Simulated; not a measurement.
# NbTe2 monolayer (2H): a soft mode frozen in, part 3 of 3

Aim: this structure of NbTe2 monolayer (2H) is to be tested for unstable modes, and one is followed downhill.

DFT PBEsol, scalar-relativistic, plane waves, PAW; PAW set soft_1.

So far. Step 5 (Energy along the mode, all amplitudes (two of the runs …): The lowest of the steps tried is at 0.04 Å, 0.054 meV/atom below the parent; the bottom of the well need not coincide with a step. Step 7 (The new phase in its own primitive cell): The largest force component left is 0.18 meV/Å, within the tolerances set.

**8. Modes of the new phase, k-mesh 10×6×1**

A relaxed structure may still be a saddle point, so its zone-centre modes are computed. No field response is asked, since the mesh shows no gap.

Contents of input.yaml:

```yaml
crystal:
  lattice:
    - [3.6135053506, 0.0, 0.0]
    - [0.0, 6.2853969315, 0.0]
    - [0.0, 0.0, 31.0]
  atoms:
    - { symbol: Nb, position: [0.0, 0.3404392349, 0.3225806452] }
    - { symbol: Nb, position: [0.5, 0.8268172573, 0.3225806452] }
    - { symbol: Te, position: [0.5, 0.1658185161, 0.3811255685] }
    - { symbol: Te, position: [1.0, 0.6672199045, 0.3827750987] }
    - { symbol: Te, position: [0.5, 0.1658185161, 0.2640357219] }
    - { symbol: Te, position: [1.0, 0.6672199045, 0.2623861917] }
  periodic: [true, true, false]
kpoints:
  mp_grid: { grid: [10, 6, 1] }
hamiltonian:
  xc: pbesol
  pseudopotentials: { kind: paw, paw: { folder: soft_1 }, xc_functional: pbe }
scf:
  occupations: { method: methfessel_paxton, width: 0.2 }
output:
  eigenvalues: true
phonons:
  method: dfpt
```

On the command line:

```bash
$ dft run input.yaml --threads 8 --pin off --max-ram 16384MiB --backend cpu --events-out ev --progress --plain --runs-dir out
```

Numbers of over 12 decimals in the logs are rounded to 6 here.

Log:

```text
[...]
Crystal: 6 atoms, lattice volume = 704.082 Å³
Basis set: ecut = 420 eV, 13631 PW (Γ), exchange–correlation on 50×90×432 points (8 copies of the dense FFT grid, shifted against one another)
Bands: 54, of which v1, the nominal top of the filled ones, is band 45 counted from 1 (44 counted from 0)
Symmetry: 4 space group operations
k-points: 24 of 60 (irreducible under 2 space group operations, time reversal used)
[...]
SCF iter   1: F=—  HF=-36601.511654 eV  |F-HF|=—  |Δ(HF+E_count)|=         —  Δρ=2.36e-2  dr2=6.24e0  ethr=3.10e-3  ⟨swp⟩=16.6  Hψ=7839  notcnv=0
[...]
SCF iter  14: F=-36599.785377 eV  HF=-36599.785377 eV  |F-HF|=1.46e-11  |Δ(HF+E_count)|=  6.11e-10  S|Δr|=    0.00e0  Δρ=1.46e-8  dr2=1.82e-12  ethr=1.00e-12  ⟨swp⟩=23.5  Hψ=10101  notcnv=0
SCF 1 converged in 14 iterations: F = -36599.785377 eV  dr2 = 1.82e-12
[...]
DFPT response loops at Γ: preconditioner auto → none (partly filled bands, converged f_vac=0.747); β = 0.50; Broyden in place of MSR1
SCF converged after 14 iterations
[...]
Free energy (F): -36599.785377 eV
[...]
Internal energy: -36599.762804 eV  (E = F + TS)
E sigma→0 (E₀):  -36599.779733 eV
Entropy (-TS):   -0.022573 eV (-3.762 meV/atom)
Fermi energy:    -5.063821 eV
[...]
--- Band table (eV; the first three rows and the last of 24) ---
  k-point 0: bands = [... 41 lower, -5.4341, -5.4028, -5.3825, -5.2233, -4.9009, -2.8608, -2.5603, -1.9084 (-1.9084°), ... 5 higher]
  k-point 1: bands = [... 41 lower, -5.5289, -5.5149, -5.4420, -5.2776, -4.9171, -2.8638, -2.7265, -2.1910, ... 5 higher]
  k-point 2: bands = [... 41 lower, -5.8745, -5.6807, -5.5373, -5.4497, -5.0270, -3.0181, -2.8043, -2.7174, ... 5 higher]
  k-point 23: bands = [... 41 lower, -6.2631, -5.4695, -5.4013, -5.3050, -5.2207, -2.9084, -2.8121, -2.5388, ... 5 higher]
  ° read free of the cell's end (the report's vacuum.weakly_bound_levels)
--- Phonons (Γ-DFPT): 18 representative perturbations + reference, on 24 of 60 k-points (Σ response iterations 86) ---
  ASR residual: 5.853e-5 → 0.000e0 eV/Å²; symmetrization residual: 2.836e-5 eV/Å²
[...]
ASR residual per site (eV/Å²): 4.80e-5 4.72e-5 4.49e-5 4.80e-5 4.39e-5 5.85e-5
  Γ frequencies (cm⁻¹): 0.00 0.00 0.00 40.93 66.40 79.35 92.02 93.00 111.25 131.64 136.14 147.35 155.90 194.17 203.71 205.45 207.60 251.61
  non-analytic LO–TO correction: not included (Born effective charges unavailable; polar crystals: no LO–TO splitting at Γ)
```

Wall time 5.1 min (8 threads of Arm Neoverse V2, shared host); peak memory 4.1 GiB.

This step gave:

| Quantity | Value |
| --- | --- |
| sum-rule residual before enforcement | 5.85e-5 eV/Å² |
| point group | mm2 |
| highest optical mode at the zone centre (no LO-TO term) | 251.6 cm⁻¹ |
| lowest optical zone-centre mode | 40.93 cm⁻¹ |

Patterns of degenerate modes are one choice out of their space. Modes at Γ, with each element's share of the kinetic energy:

```csv
mode,frequency (cm⁻¹),symmetry,Nb %,Te %
1,0.0,acoustic,27,73
2,0.0,acoustic,27,73
3,0.0,acoustic,27,73
4,40.9,A1,44,56
5,66.4,B1,46,54
6,79.3,B2,30,70
7,92.0,A2,0,100
8,93.0,B2,0,100
9,111.2,A2,0,100
10,131.6,B1,54,46
11,136.1,B2,1,99
12,147.3,A1,0,100
13,155.9,A1,0,100
14,194.2,A1,57,43
15,203.7,B1,73,27
16,205.4,A1,71,29
17,207.6,B2,69,31
18,251.6,B2,73,27
```

Displacements in mode 4 (40.9 cm⁻¹), the largest set to 1:
```
Nb1  0.00  1.00  0.00
Nb2  0.00 -0.95  0.00
Te3  0.00 -0.13 -0.69
Te4  0.00  0.11  0.60
Te5  0.00 -0.13  0.69
Te6  0.00  0.11 -0.60
```

Displacements in mode 18 (251.6 cm⁻¹), the largest set to 1:
```
Nb1  0.00  0.00  1.00
Nb2  0.00  0.00  0.95
Te3  0.00  0.03 -0.33
Te4  0.00 -0.03 -0.38
Te5  0.00 -0.03 -0.33
Te6  0.00  0.03 -0.38
```

Before it was imposed, the acoustic sum rule was missed by 5.9e-5 eV/Å². Small misses are needed for a sound result but don't prove that mesh and cutoff are converged. The lowest optical mode is real, 40.9 cm⁻¹.

**9. The phases reached**

The phases reached along the modes that were followed are set side by side.

Energies are those of the first relaxation, on the mesh of the frozen mode; space group, volume and gap are those of the last relaxation. Phases, by row:

```csv
mode frozen in,space group,energy from parent (meV/atom),volume (Å³/atom),gap on mesh (eV),lowest zone-centre optical mode (cm⁻¹),largest shift (Å)
parent,P-6m2,0,117.2,0,–,–
"q = (0.25, 0.25, 0), 40i cm⁻¹",Pmc2_1,-4.33,114.4,0,–,0.162
"q = (0, -0.5, 0), 19i cm⁻¹",Pmm2,-0.16,117.3,0,40.9,0.045
```

**10. Results**

| Property | Result |
| --- | --- |
| unstable mode of the parent | q = (0, -0.5, 0), 19i cm⁻¹ |
| depth at the lowest point sampled | 0.054 meV/atom |
| largest atomic shift at that point | 0.04 Å |
| space group reached (within 0.01 Å) | Pmm2 |
| energy gained over the parent (first relaxation, on the mesh of the frozen mode) | 0.158 meV/atom |
| area per atom, phase reached | 3.79 Å² |
| lowest optical zone-centre mode, phase reached | 40.9 cm⁻¹ |
| highest optical mode at the zone centre (no LO-TO term), phase reached | 252 cm⁻¹ |

Along this mode the structure falls into Pmm2, 0.158 meV/atom below the parent. At the parent's cell the well is 0.054 meV/atom deep on the steps tried, with its lowest point at a shift of 0.04 Å. Relaxing atoms and cell changes the gain by +0.10 meV/atom against the lowest step (energies at zero smearing). Most of the total comes from this relaxation. The new phase has no imaginary mode at the zone centre of its cell; other wavevectors were not checked. How so shallow a well moves with the k mesh was not tested. Of the 2 patterns followed to their end from this parent, this one ends 4.17 meV/atom above the lowest, Pmc2_1. Each path keeps the symmetry of its pattern, so a lower phase may lie along a pattern not tried. With no gap, or one that is small against the smearing, the frequencies hang on the k mesh and the smearing, most of all near Kohn anomalies. The phonon runs are without spin polarisation, although the cell has an odd electron count. In a sheet or slab the interpolated bending branch near Γ is rough, since the rotational sum rule isn't imposed. Spin-orbit coupling is left out, which can matter for the heavy elements here. The PAW files were made for PBE and serve the other functionals too. The starting cell was built on a prototype and not taken from a measurement.

[Logs are printed without paths, hosts, clocks, repeated set-up lines and the standing remarks that a program may print on its own settings, such as how far it seeks lower states.]

[Hosts, paths, dates, database ids (printed as entryN), source tags and the programs' standing remarks are cut or masked in the printed files.]
